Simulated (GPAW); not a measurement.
## OH/Ni(111): work function by functional and basis

How far do functional and basis move the work function of OH/Ni(111)?

Program: GPAW 26.7.0. Level of theory: GPAW, PAW setups; slab in vacuum, relaxation, in the first sound run; inputs show where later runs differ. Results are calculated unless marked as measured.

**1. Starting point**

The cell holds 6 atoms: 4 Ni, 1 O and 1 H. Cell: a = 2.489 Å, b = 2.489 Å, c = 22.977 Å, α = 90.0°, β = 90.0°, γ = 60.0°. Vacuum lies along c.

Coordinates:

```
Ni O H
1.0
     2.48902    0.00000    0.00000
     1.24451    2.15555    0.00000
     0.00000    0.00000   22.97682
Ni O H
4 1 1
Direct
  0.00000 0.00000 0.30465
  0.33333 0.33333 0.39310
  0.66667 0.66667 0.48155
  0.00000 0.00000 0.57000
  0.00000 0.00000 0.65269
  0.00000 0.00000 0.69535
```

**2. Relaxation**

The atoms are relaxed first, since the surface dipole, and with it the work function, follows the positions of the outer layers. The lowest 2 atoms are held at bulk positions and keep their forces.

Contents of run.py:

```python
import json
import numpy as np
from ase import Atoms
from ase.constraints import FixAtoms
from ase.optimize import BFGS
from gpaw import GPAW, PW

slab = Atoms(
    ['Ni', 'Ni', 'Ni', 'Ni', 'O', 'H'],
    positions=[
        [0.00000, 0.00000, 7.00000],
        [1.24451, 0.71852, 9.03227],
        [2.48902, 1.43703, 11.06455],
        [0.00000, 0.00000, 13.09682],
        [0.00000, 0.00000, 14.99682],
        [0.00000, 0.00000, 15.97682]],
    cell=[[2.48902, 0.0, 0.0], [1.24451, 2.15555, 0.0], [0.0, 0.0, 22.97682]],
    pbc=[True, True, False],
    magmoms=[0.7, 0.7, 0.7, 0.7, 0.0, 0.0])

slab.calc = GPAW(mode=PW(500), xc='PBE', kpts={'size': (14, 14, 1), 'gamma': True},
                 occupations={'name': 'fermi-dirac', 'width': 0.1}, nbands='160%',
                 convergence={'density': 1e-05}, maxiter=200,
                 poissonsolver={'dipolelayer': 'xy'},
                 symmetry={'tolerance': 1e-3, 'extra_ids': [1, 1, 0, 0, 0, 0]}, txt='slab.txt')
result = {}
slab.set_constraint(FixAtoms([0, 1]))
path = []
opt = BFGS(slab, maxstep=0.2)
opt.attach(lambda: path.append((slab.get_potential_energy(), slab.positions.tolist(), slab.get_forces().tolist())))
result['relaxed'] = bool(opt.run(fmax=0.03, steps=40))
result['path'] = path
energy = slab.get_potential_energy()
fermi = slab.calc.get_fermi_level()
v = slab.calc.get_electrostatic_potential().mean((0, 1)) - fermi
n = slab.calc.get_pseudo_density().mean((0, 1))
L = slab.cell[2, 2]
z = np.arange(len(v)) * L / len(v)
low, high = slab.positions[:, 2].min(), slab.positions[:, 2].max()
below, above = np.interp([low - 4.8, high + 4.8], z, v)
slopes = [np.interp(x, z, np.gradient(v, z)) for x in (low - 4.8, high + 4.8)]
eps = np.array([[slab.calc.get_eigenvalues(k, s) for k in range(len(slab.calc.get_ibz_k_points()))]
                for s in range(slab.calc.get_number_of_spins())]) - fermi
top, bottom = eps[eps < 0].max(), eps[eps > 0].min()
dipole = slab.get_dipole_moment()[2]
print(f'energy {energy:.4f} eV, Fermi level {fermi:.4f} eV, dipole {dipole:.5f} e A')
print(f'potential 4.8 A off the faces, from the Fermi level: lower {below:.4f} eV, upper {above:.4f} eV')
print(f'slope of the potential there: lower {slopes[0]:.5f}, upper {slopes[1]:.5f} eV/A')
print(f'nearest levels on the mesh: {top:.4f} and {bottom:.4f} eV')
print('magnetic moment', round(slab.get_magnetic_moment(), 3))
result.update(energy=energy, fermi=fermi, dipole=dipole, below=below, above=above, slopes=slopes, edges=[top, bottom],
              z=z.tolist(), v=v.tolist(), n=n.tolist(), positions=slab.positions.tolist(),
              forces=slab.get_forces(apply_constraint=False).tolist(), moments=slab.get_magnetic_moments().tolist())
json.dump(result, open('result.json', 'w'))
```

Run with:

```sh
> OMP_NUM_THREADS=1 OPENBLAS_NUM_THREADS=1 python run.py
```

The log of the run:

```text
Step          Energy          fmax
BFGS:    0      -36.547539        0.593040
BFGS:    1      -36.556169        0.495433
BFGS:    2      -36.575201        0.312506
BFGS:    3      -36.576672        0.192878
BFGS:    4      -36.578701        0.193091
BFGS:    5      -36.579681        0.176621
BFGS:    6      -36.580073        0.082463
BFGS:    7      -36.580240        0.064351
BFGS:    8      -36.580551        0.145080
BFGS:    9      -36.581168        0.247687
BFGS:   10      -36.581978        0.267937
BFGS:   11      -36.582763        0.152733
BFGS:   12      -36.582943        0.042943
BFGS:   13      -36.582963        0.002533
energy -36.4664 eV, Fermi level 1.4252 eV, dipole 0.09193 e A
potential 4.8 A off the faces, from the Fermi level: lower 5.1086 eV, upper 2.0172 eV
slope of the potential there: lower 0.00011, upper 0.00076 eV/A
nearest levels on the mesh: -0.0017 and 0.0148 eV
magnetic moment 3.377
```

Run time: 2.4 h. Hardware: 1 thread of Arm Neoverse N1, shared host; peak memory 0.36 GiB.

Step by step:

| step | energy less that of the first step (eV) | largest force (eV/Å) |
| --- | --- | --- |
| 1 | 0.0000 | 0.5930 |
| 2 | -0.0086 | 0.4954 |
| 3 | -0.0274 | 0.3125 |
| 4 | -0.0288 | 0.1929 |
| 5 | -0.0308 | 0.1931 |
| 6 | -0.0318 | 0.1766 |
| 7 | -0.0322 | 0.0825 |
| 8 | -0.0324 | 0.0644 |
| 9 | -0.0327 | 0.1451 |
| 10 | -0.0335 | 0.2477 |
| 11 | -0.0344 | 0.2679 |
| 12 | -0.0354 | 0.1527 |
| 13 | -0.0356 | 0.0429 |
| 14 | -0.0356 | 0.0025 |

The atoms that moved most (Å):

| atom | dx | dy | dz | length |
| --- | --- | --- | --- | --- |
| H6 | 0.000 | 0.000 | -0.089 | 0.089 |
| O5 | 0.000 | 0.000 | -0.076 | 0.076 |
| Ni3 | 0.000 | 0.000 | 0.013 | 0.013 |

Final coordinates:

```
Ni O H
1.0
     2.48902    0.00000    0.00000
     1.24451    2.15555    0.00000
     0.00000    0.00000   22.97682
Ni O H
4 1 1
Direct
  0.00000 0.00000 0.30465
  0.33333 0.33333 0.39310
  0.66667 0.66666 0.48211
  0.00000 0.00000 0.57014
  0.00000 0.00000 0.64940
  0.00000 0.00000 0.69145
```

Numbers from this step:

| Quantity | Value |
| --- | --- |
| dipole along the normal | 0.09193 e·Å |
| levels nearest the Fermi level on the mesh | -0.001651, 0.01480 eV from the Fermi level |
| upper work function | 2.017 eV |
| lower work function | 5.109 eV |
| site moments | 0.7104, 0.7074, 0.6593, 0.9538, 0.3368, 0.003453 μB |
| sum of the site moments | 3.371 μB |

The electrostatic potential energy of an electron (without an applied field's), less the Fermi level, planar mean oscillates, so the rows of the table below give means over windows of 1 Å about each position, cut where the curve ends. Its maxima inside the range that stand out by 2 % of the span (Å: eV): 1.5: 5.11, 8.0: -0.329, 10.1: -0.279, 12.1: -0.524, 14.3: 1.95, 15.6: 0.528. Its minima: 7.0: -18.8, 9.0: -18.9, 11.1: -18.9, 13.1: -19.1, 14.9: -12.9, 15.9: -1.36.

The electrostatic potential energy of an electron (without an applied field's), less the Fermi level, planar mean by z; means over each step:

z (Å), electrostatic potential energy of an electron (without an applied field's), less the Fermi level, planar mean (eV) and a bar from the least value:
```
        0        4.5 #############################
        1        5.1 ##############################
        2        5.1 ##############################
        3        5.1 ##############################
        4        5.1 ##############################
        5        4.8 #############################
        6        0.5 #######################
        7      -14.3 
        8       -2.7 ##################
        9      -14.4 
       10       -2.7 ##################
       11      -14.2 
       12       -3.1 #################
       13      -14.4 
       14       -1.7 ####################
       15       -6.3 ############
       16       -0.1 ######################
       17        1.7 #########################
       18        2.0 #########################
       19        2.0 #########################
       20        2.0 #########################
       21        2.0 #########################
       22        2.0 #########################
```

The pseudo valence density, planar mean oscillates, so the rows of the table below give means over windows of 1.91 Å about each position, cut where the curve ends. Its maxima inside the range that stand out by 2 % of the span (Å: e/Å³): 7.1: 3.66, 9.0: 3.82, 11.1: 3.83, 13.0: 3.70, 14.9: 1.31. Its minima: 8.0: 0.294, 10.1: 0.297, 12.1: 0.300, 14.0: 0.254.

Table of pseudo valence density, planar mean by z; means over each step:

| z (Å) | pseudo valence density, planar mean (e/Å³) |
| --- | --- |
| 2.86 | 9.1e-5 |
| 4.77 | 0.0133 |
| 6.68 | 1.47 |
| 8.59 | 1.51 |
| 10.50 | 1.47 |
| 12.41 | 1.44 |
| 14.32 | 0.830 |
| 16.23 | 0.186 |
| 18.14 | 9.7e-4 |
| 20.05 | 2.3e-5 |

Site moment by atom:

| atom | site moment (μB) |
| --- | --- |
| Ni1 | 0.710 |
| Ni2 | 0.707 |
| Ni3 | 0.659 |
| Ni4 | 0.954 |
| O5 | 0.337 |
| H6 | 0.003 |

The relaxation lowered the energy of the cell by 0.0356 eV (energies extrapolated to zero smearing; the optimiser's log prints free energies). The largest force left on a free atom is 0.0025 eV/Å.

**3. Plane waves, PBE**

With the geometry fixed, the planar mean of the potential gives the vacuum level on each side.

This step: GPAW, PAW setups; slab in vacuum (GPAW 26.7.0).

run.py, as its differences from that of step 2:

```diff
@@ -3,4 +3,2 @@
 from ase import Atoms
-from ase.constraints import FixAtoms
-from ase.optimize import BFGS
 from gpaw import GPAW, PW
@@ -12,6 +10,6 @@
         [1.24451, 0.71852, 9.03227],
-        [2.48902, 1.43703, 11.06455],
-        [0.00000, 0.00000, 13.09682],
-        [0.00000, 0.00000, 14.99682],
-        [0.00000, 0.00000, 15.97682]],
+        [2.48902, 1.43703, 11.07731],
+        [-0.00000, 0.00000, 13.09996],
+        [-0.00000, 0.00000, 14.92120],
+        [-0.00000, -0.00000, 15.88740]],
     cell=[[2.48902, 0.0, 0.0], [1.24451, 2.15555, 0.0], [0.0, 0.0, 22.97682]],
@@ -24,10 +22,4 @@
                  poissonsolver={'dipolelayer': 'xy'},
-                 symmetry={'tolerance': 1e-3, 'extra_ids': [1, 1, 0, 0, 0, 0]}, txt='slab.txt')
+                 symmetry={'tolerance': 1e-3}, txt='slab.txt')
 result = {}
-slab.set_constraint(FixAtoms([0, 1]))
-path = []
-opt = BFGS(slab, maxstep=0.2)
-opt.attach(lambda: path.append((slab.get_potential_energy(), slab.positions.tolist(), slab.get_forces().tolist())))
-result['relaxed'] = bool(opt.run(fmax=0.03, steps=40))
-result['path'] = path
 energy = slab.get_potential_energy()
```

The log of the run:

```text
energy -36.4664 eV, Fermi level 1.4252 eV, dipole 0.09184 e A
potential 4.8 A off the faces, from the Fermi level: lower 5.1086 eV, upper 2.0173 eV
slope of the potential there: lower 0.00013, upper 0.00074 eV/A
nearest levels on the mesh: -0.0017 and 0.0148 eV
magnetic moment 3.377
```

Wall time 19 min (1 thread); peak memory 0.35 GiB.

This step gave:

| Item | Value |
| --- | --- |
| dipole along the normal | 0.09184 e·Å |
| levels nearest the Fermi level on the mesh | -0.001657, 0.01481 eV from the Fermi level |
| site moments | 0.7104, 0.7074, 0.6594, 0.9538, 0.3368, 0.003453 μB |

The electrostatic potential energy of an electron (without an applied field's), less the Fermi level, planar mean oscillates, so the rows of the table below give means over windows of 1 Å about each position, cut where the curve ends. Its maxima inside the range that stand out by 2 % of the span (Å: eV): 1.5: 5.11, 8.0: -0.329, 10.1: -0.279, 12.1: -0.524, 14.3: 1.95, 15.6: 0.528. Its minima: 7.0: -18.8, 9.0: -18.9, 11.1: -18.9, 13.1: -19.1, 14.9: -12.9, 15.9: -1.36.

Electrostatic potential energy of an electron (without an applied field's), less the Fermi level, planar mean against z; means over each step:

| z (Å) | electrostatic potential energy of an electron (without an applied field's), less the Fermi level, planar mean (eV) |
| --- | --- |
| 0 | 4.52 |
| 1 | 5.11 |
| 2 | 5.11 |
| 3 | 5.11 |
| 4 | 5.08 |
| 5 | 4.77 |
| 6 | 0.521 |
| 7 | -14.3 |
| 8 | -2.66 |
| 9 | -14.4 |
| 10 | -2.68 |
| 11 | -14.2 |
| 12 | -3.09 |
| 13 | -14.4 |
| 14 | -1.66 |
| 15 | -6.30 |
| 16 | -0.0753 |
| 17 | 1.71 |
| 18 | 1.98 |
| 19 | 2.01 |
| 20 | 2.02 |
| 21 | 2.02 |
| 22 | 2.02 |

The pseudo valence density, planar mean oscillates, so the rows of the table below give means over windows of 1.91 Å about each position, cut where the curve ends. Its maxima inside the range that stand out by 2 % of the span (Å: e/Å³): 7.1: 3.66, 9.0: 3.82, 11.1: 3.83, 13.0: 3.70, 14.9: 1.31. Its minima: 8.0: 0.294, 10.1: 0.297, 12.1: 0.300, 14.0: 0.254.

Table of pseudo valence density, planar mean by z; means over each step:

z (Å), pseudo valence density, planar mean (e/Å³) and a bar:
```
     2.86       0.00 
     4.77       0.01 
     6.68       1.47 #############################
     8.59       1.51 ##############################
    10.50       1.47 #############################
    12.41       1.44 #############################
    14.32       0.83 ################
    16.23       0.19 ####
    18.14       0.00 
    20.05       0.00
```

Force by atom:

| atom | x (eV/Å) | y (eV/Å) | z (eV/Å) | size |
| --- | --- | --- | --- | --- |
| Ni1 | 0.0000 | 0.0000 | 0.0819 | 0.0819 |
| Ni2 | 0.0000 | 0.0000 | -0.0858 | 0.0858 |
| Ni3 | 0.0000 | 0.0000 | 0.0009 | 0.0009 |
| Ni4 | 0.0000 | 0.0000 | -0.0005 | 0.0005 |
| O5 | 0.0000 | 0.0000 | -0.0018 | 0.0018 |
| H6 | 0.0000 | 0.0000 | 0.0028 | 0.0028 |

The potential is flat to 7.4e-4 eV/Å where it is read, so the vacuum is wide enough.

**4. OptPBE vdW: xc = "optPBE-vdW"**

The same geometry under optPBE-vdW, to see how far the functional moves the levels against the vacuum (the van der Waals functionals take revPBE setups).

run.py, as its differences from that of step 3:

```diff
@@ -18,3 +18,3 @@
 
-slab.calc = GPAW(mode=PW(500), xc='PBE', kpts={'size': (14, 14, 1), 'gamma': True},
+slab.calc = GPAW(mode=PW(500), xc='optPBE-vdW', kpts={'size': (14, 14, 1), 'gamma': True},
                  occupations={'name': 'fermi-dirac', 'width': 0.1}, nbands='160%',
```

The log of the run:

```text
energy -79.7511 eV, Fermi level 1.2381 eV, dipole 0.08311 e A
potential 4.8 A off the faces, from the Fermi level: lower 5.2526 eV, upper 2.4557 eV
slope of the potential there: lower -0.00018, upper 0.00152 eV/A
nearest levels on the mesh: -0.0017 and 0.0102 eV
magnetic moment 3.259
```

It took 25 min on 1 thread; peak memory 0.48 GiB.

Numbers from this step:

```
dipole along the normal                    : 0.08311 e·Å
levels nearest the Fermi level on the mesh : -0.001667, 0.01022 eV from the Fermi level
upper work function                        : 2.456 eV
lower work function                        : 5.253 eV
site moments                               : 0.6825, 0.6742, 0.6173, 0.9253, 0.3360, 0.003300 μB
sum of the site moments                    : 3.239 μB
```

Table of electrostatic potential energy of an electron (without an applied field's), less the Fermi level, planar mean by z:

z (Å), electrostatic potential energy of an electron (without an applied field's), less the Fermi level, planar mean (eV) and a bar from the least value:
```
      0.0        3.9 ############################
      0.5        5.3 ##############################
      1.0        5.3 ##############################
      1.5        5.3 ##############################
      2.0        5.3 ##############################
      2.5        5.3 ##############################
      3.0        5.3 ##############################
      3.5        5.2 ##############################
      4.0        5.2 ##############################
      4.5        5.2 ##############################
      5.0        4.9 ##############################
      5.5        4.2 #############################
      6.0        1.6 #########################
      6.5       -7.4 ##############
      7.0      -18.6 
      7.5       -7.5 ##############
      8.0       -0.5 #######################
      8.5       -6.8 ###############
      9.0      -18.7 
      9.5       -8.6 #############
     10.0       -0.5 #######################
     10.5       -5.7 ################
     11.0      -18.3 #
     11.5       -9.9 ###########
     12.0       -0.8 ######################
     12.5       -5.4 #################
     13.0      -18.2 #
     13.5      -10.9 ##########
     14.0        0.3 ########################
     14.5       -0.5 #######################
     15.0      -11.7 #########
     15.5        0.6 ########################
     16.0       -0.9 ######################
     16.5        1.5 #########################
     17.0        2.1 ##########################
     17.5        2.3 ##########################
     18.0        2.4 ##########################
     18.5        2.4 ##########################
     19.0        2.4 ##########################
     19.5        2.4 ##########################
     20.0        2.5 ##########################
     20.5        2.5 ##########################
     21.0        2.5 ###########################
     21.5        2.5 ###########################
     22.0        2.5 ###########################
     22.5        2.5 ###########################
```

The pseudo valence density, planar mean oscillates, so the rows of the table below give means over windows of 1.91 Å about each position, cut where the curve ends. Its maxima inside the range that stand out by 2 % of the span (Å: e/Å³): 7.1: 3.67, 9.0: 3.83, 11.1: 3.83, 13.0: 3.71, 14.9: 1.32. Its minima: 8.0: 0.288, 10.1: 0.292, 12.1: 0.295, 14.0: 0.249.

The pseudo valence density, planar mean by z; means over each step:

| z (Å) | pseudo valence density, planar mean (e/Å³) |
| --- | --- |
| 2.86 | 1.3e-4 |
| 4.77 | 0.0135 |
| 6.68 | 1.47 |
| 8.59 | 1.51 |
| 10.50 | 1.47 |
| 12.41 | 1.44 |
| 14.32 | 0.829 |
| 16.23 | 0.186 |
| 18.14 | 0.00114 |
| 20.05 | 4.4e-5 |

Site moment by atom:

| atom | site moment (μB) |
| --- | --- |
| Ni1 | 0.682 |
| Ni2 | 0.674 |
| Ni3 | 0.617 |
| Ni4 | 0.925 |
| O5 | 0.336 |
| H6 | 0.003 |

Force by atom:

| atom | x (eV/Å) | y (eV/Å) | z (eV/Å) | size |
| --- | --- | --- | --- | --- |
| Ni1 | 0.000 | 0.000 | -0.261 | 0.261 |
| Ni2 | 0.000 | 0.000 | -0.065 | 0.065 |
| Ni3 | 0.000 | 0.000 | -0.012 | 0.012 |
| Ni4 | 0.000 | 0.000 | 0.048 | 0.048 |
| O5 | 0.000 | 0.000 | 0.203 | 0.203 |
| H6 | 0.000 | 0.000 | 0.087 | 0.087 |

The upper face's work function is 2.456 eV, against 2.017 eV in the first plane-wave PBE run at this geometry.

**5. Self-consistent run: xc = "LDA"**

The same geometry under LDA, to see how far the functional moves the levels against the vacuum.

run.py, as its differences from that of step 4:

```diff
@@ -18,3 +18,3 @@
 
-slab.calc = GPAW(mode=PW(500), xc='optPBE-vdW', kpts={'size': (14, 14, 1), 'gamma': True},
+slab.calc = GPAW(mode=PW(500), xc='LDA', kpts={'size': (14, 14, 1), 'gamma': True},
                  occupations={'name': 'fermi-dirac', 'width': 0.1}, nbands='160%',
```

The log of the run:

```text
energy -41.6312 eV, Fermi level 1.0451 eV, dipole 0.09553 e A
potential 4.8 A off the faces, from the Fermi level: lower 5.4931 eV, upper 2.2776 eV
slope of the potential there: lower 0.00026, upper 0.00056 eV/A
nearest levels on the mesh: -0.0128 and 0.0040 eV
magnetic moment 3.21
```

Run time: 19 min. Hardware: 1 thread; peak memory 0.34 GiB.

This step gave:

* dipole along the normal: 0.09553 e·Å
* levels nearest the Fermi level on the mesh: -0.01279, 0.003972 eV from the Fermi level
* upper work function: 2.278 eV
* lower work function: 5.493 eV
* site moments: 0.6722, 0.6706, 0.6114, 0.9099, 0.3059, 0.003215 μB
* sum of the site moments: 3.173 μB

The electrostatic potential energy of an electron (without an applied field's), less the Fermi level, planar mean oscillates, so the rows of the table below give means over windows of 1 Å about each position, cut where the curve ends. Its maxima inside the range that stand out by 2 % of the span (Å: eV): 1.5: 5.49, 8.0: 0.173, 10.1: 0.212, 12.1: -0.0283, 14.3: 2.43, 15.6: 0.794. Its minima: 7.0: -18.4, 9.0: -18.4, 11.1: -18.4, 13.1: -18.6, 14.9: -12.6, 15.9: -1.13.

Table of electrostatic potential energy of an electron (without an applied field's), less the Fermi level, planar mean by z; means over each step:

z (Å), electrostatic potential energy of an electron (without an applied field's), less the Fermi level, planar mean (eV) and a bar from the least value:
```
        0        4.9 #############################
        1        5.5 ##############################
        2        5.5 ##############################
        3        5.5 ##############################
        4        5.5 ##############################
        5        5.2 #############################
        6        0.9 #######################
        7      -13.8 
        8       -2.2 ##################
        9      -13.9 
       10       -2.2 ##################
       11      -13.8 
       12       -2.6 ##################
       13      -13.9 
       14       -1.1 ####################
       15       -6.0 ############
       16        0.2 ######################
       17        2.0 #########################
       18        2.2 #########################
       19        2.3 #########################
       20        2.3 #########################
       21        2.3 #########################
       22        2.3 #########################
```

The upper face's work function is 2.278 eV, against 2.017 eV in the first plane-wave PBE run at this geometry.

[end of part 1 of 2]

[Logs are printed without paths, hosts, clocks, repeated set-up lines and the standing remarks that a program may print on its own settings, such as how far it seeks lower states.]

[Hosts, paths, dates, database ids (printed as entryN), source tags and the programs' standing remarks are cut or masked in the printed files.]
